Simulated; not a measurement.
## HfTe2 (model cell, started as fluorite): phonon inputs changed

Aim: a phonon run on HfTe2 (model cell, started as fluorite) at the usual settings, then tests of other inputs against it.

Main program and level: unnamed code; DFT PBEsol, scalar-relativistic, plane waves, PAW; PAW set soft_1.

Most raw output is cut from this account.

The structure was built from a prototype and need not be the compound's stable phase.

## Step 1: Set-up

Symmetry: Fm-3m, No. 225, cubic system. Conventional cell: a = 6.988 Å, b = 6.988 Å, c = 6.988 Å, α = 90.00°, β = 90.00°, γ = 90.00°. Nearest to Hf lie 8 Te at 3.03 Å. Nearest to Te lie 4 Hf at 3.03 Å. Farther neighbours and most contacts between anions are not listed.

## Step 2: Modes at Γ

The cell comes from relaxations at this level that are not shown. The zone centre comes first: it holds the modes that light can see, as far as symmetry allows. No field response is asked, since the mesh shows no gap.

File input.yaml:

```yaml
crystal:
  lattice:
    - [0.0, 3.4941924676, 3.4941924676]
    - [3.4941924676, 0.0, 3.4941924676]
    - [3.4941924676, 3.4941924676, 0.0]
  atoms:
    - { symbol: Hf, position: [0.0, 0.0, 0.0] }
    - { symbol: Te, position: [0.25, 0.25, 0.25] }
    - { symbol: Te, position: [0.75, 0.75, 0.75] }
kpoints:
  mp_grid: { grid: [12, 12, 12] }
hamiltonian:
  xc: pbesol
  pseudopotentials: { kind: paw, paw: { folder: soft_1 }, xc_functional: pbe }
scf:
  occupations: { method: methfessel_paxton, width: 0.2 }
output:
  eigenvalues: true
phonons:
  method: dfpt
```

Command:

```
$ dft run input.yaml --threads 4 --pin off --max-ram 10240MiB --backend cpu --events-out ev --progress --plain --runs-dir out
```

Elapsed: 52 s, on 4 threads of Arm Neoverse V1, shared host; peak memory 1.7 GiB.

Numbers from this step:

- volume per atom: 28.44 Å³
- gap on the k-mesh: 0 eV
- sum-rule residual before enforcement: 8.55e-5 eV/Å²
- point group: m-3m
- highest optical mode at the zone centre (no LO-TO term): 121.3 cm⁻¹
- lowest optical zone-centre mode: 101.3 cm⁻¹

Patterns of degenerate modes are one choice out of their space. Modes at Γ, with each element's share of the kinetic energy:

```
mode  frequency (cm⁻¹)  symmetry  Hf %  Te %
   1               0.0  acoustic    41    59
   2               0.0  acoustic    41    59
   3               0.0  acoustic    41    59
   4             101.3       T1u    59    41
   5             101.3       T1u    59    41
   6             101.3       T1u    59    41
   7             121.3       T2g     0   100
   8             121.3       T2g     0   100
   9             121.3       T2g     0   100
```

Displacements in mode 4 (101.3 cm⁻¹), the largest set to 1:
```
Hf1  0.00  0.00  1.00
Te2  0.00  0.00 -0.70
Te3  0.00  0.00 -0.70
```

Displacements in mode 8 (121.3 cm⁻¹), the largest set to 1:
```
Hf1  0.00  0.00  0.00
Te2  0.00  0.34  1.00
Te3  0.00 -0.34 -1.00
```

Before it was imposed, the acoustic sum rule was missed by 8.5e-5 eV/Å². Small misses are needed for a sound result but don't prove that mesh and cutoff are converged. The lowest optical mode is real, 101 cm⁻¹.

## Step 3: Response at finite wavevector

Stability and thermal properties need the whole zone. Linear response on a 4×4×4 q mesh gives force constants as far as a supercell of that size would.

Changes to input.yaml since step 2:

```diff
@@ -20 +20,8 @@
   method: dfpt
+  qmesh: [4, 4, 4]
+  temperatures: { t_max: 1000, t_step: 50 }
+  qpath:
+    path:
+      - [[0.0, 0.0, 0.0], [0.5, 0.0, 0.5], [0.625, 0.25, 0.625]]
+      - [[0.375, 0.375, 0.75], [0.0, 0.0, 0.0], [0.5, 0.5, 0.5], [0.5, 0.25, 0.75], [0.5, 0.0, 0.5]]
+    npoints: 10
```

Run time: 49 min. Hardware: 4 threads; peak memory 7.5 GiB; 3.2 h of CPU time.

Numbers from this step:

* sum-rule residual before enforcement: 8.51e-5 eV/Å²
* lowest frequency on the path: -107.5 cm⁻¹
* highest frequency on the path or at a solved wavevector: 144.5 cm⁻¹
* lowest mode on the q mesh (acoustic modes at Γ apart): -107.5 cm⁻¹

Frequencies (cm⁻¹) solved at each irreducible wavevector; negative means imaginary. Frequencies by wavevector, by row:

```
q in reciprocal lattice units  star  mode 1  mode 2  mode 3  mode 4  mode 5  mode 6  mode 7  mode 8  mode 9
                        0 0 0     1       0       0       0   101.3   101.3   101.3   121.3   121.3   121.3
                     0 0 0.25     8    30.8    30.8      57      95   102.3   102.3   112.6   117.5   117.5
                     0 0 -0.5     4    38.9    38.9    83.4      98   104.7   104.7   105.5   109.9   109.9
                  0 0.25 0.25     6    13.5    13.5    78.8    81.2    86.7    86.7   121.5   125.2   125.2
                  0 0.25 -0.5    24    11.3    31.4    47.8    71.8      85    94.1     120   121.3   132.6
                 0 0.25 -0.25    12    25.1    45.9    69.7    80.7    96.2   100.3   109.3   111.3   128.1
                  0 -0.5 -0.5     3  -107.5    18.9    18.9    75.2    75.2     101   126.2   126.2   144.5
              0.25 -0.5 -0.25     6   -25.9    28.9    47.9      65      65   107.5   107.5   133.2   134.4
```

Symmetry leaves 8 wavevectors to solve. The lowest mode among them, the acoustic zeros apart, lies at q = (0, -0.5, -0.5) and is imaginary, 107.5i cm⁻¹, so the energy falls along it.

## Step 4: Test: finite displacements in a 5×5×5 supercell

The change under test: finite displacements in a 5×5×5 supercell. Against the base run the input also has a cap on SCF iterations.

This step: DFT PBEsol, scalar-relativistic, plane waves, PAW.

Changes to input.yaml since step 3:

```diff
@@ -16,2 +16,3 @@
   occupations: { method: methfessel_paxton, width: 0.2 }
+  max_iter: 100
 output:
@@ -19,4 +20,4 @@
 phonons:
-  method: dfpt
-  qmesh: [4, 4, 4]
+  method: fd
+  supercell: [5, 5, 5]
   temperatures: { t_max: 1000, t_step: 50 }
```

Wall time 0.03 s (4 threads); peak memory 0.032 GiB.

The program refused the input before any cycle.

The program's message: “Error: 3 input errors — fix all and re-run
  1. invalid value for `phonons.supercell`: axis 0: the count 5 must divide kpoints.mp_grid.grid dimension 12 — the displaced supercells solve the k-mesh fol …”

The fault put into the input: a supercell that doesn't divide the k mesh.

## Step 5: Test: Fermi-Dirac smearing 0.25 eV

The change under test: Fermi-Dirac smearing 0.25 eV. Smearing changes how the states near the Fermi level or the gap screen a displacement. Against the base run the input also has a 2×2×2 q mesh.

This step: DFT PBEsol, scalar-relativistic, plane waves, PAW; PAW set soft_1.

Changes to input.yaml since step 4:

```diff
@@ -15,4 +15,3 @@
 scf:
-  occupations: { method: methfessel_paxton, width: 0.2 }
-  max_iter: 100
+  occupations: { method: fermi_dirac, width: 0.25 }
 output:
@@ -20,4 +19,4 @@
 phonons:
-  method: fd
-  supercell: [5, 5, 5]
+  method: dfpt
+  qmesh: [2, 2, 2]
   temperatures: { t_max: 1000, t_step: 50 }
```

Elapsed: 2.8 min, on 4 threads; peak memory 3.5 GiB.

The run was cut off at the time limit after its SCF cycle had converged; no result of it is taken.

The program's message: “Warning:”

## Step 6: Outcome

```yaml
highest_optical_mode_at_the_zone_centre_no_lo_to_term_base: 121 cm⁻¹
lowest_optical_zone_centre_mode_base: 101 cm⁻¹
```

With finite displacements in a 5×5×5 supercell the run was refused at the start: a supercell that doesn't divide the k mesh. With Fermi-Dirac smearing 0.25 eV the run was stopped at its time limit after 166 s, which says nothing on the setting. The base run itself has imaginary modes: it ran to its end, but the structure is not a minimum. With no gap, or one that is small against the smearing, the frequencies hang on the k mesh and the smearing, most of all near Kohn anomalies. Spin-orbit coupling is left out, which can matter for the heavy elements here. The PAW files were made for PBE and serve the other functionals too. The starting cell was built on a prototype and not taken from a measurement, so the phase need not exist. These are harmonic frequencies at zero temperature: anharmonic shifts, linewidths and thermal expansion are left out.

[Logs are printed without paths, hosts, clocks, repeated set-up lines and the standing remarks that a program may print on its own settings, such as how far it seeks lower states.]

[Hosts, paths, dates, database ids (printed as entryN), source tags and the programs' standing remarks are cut or masked in the printed files.]
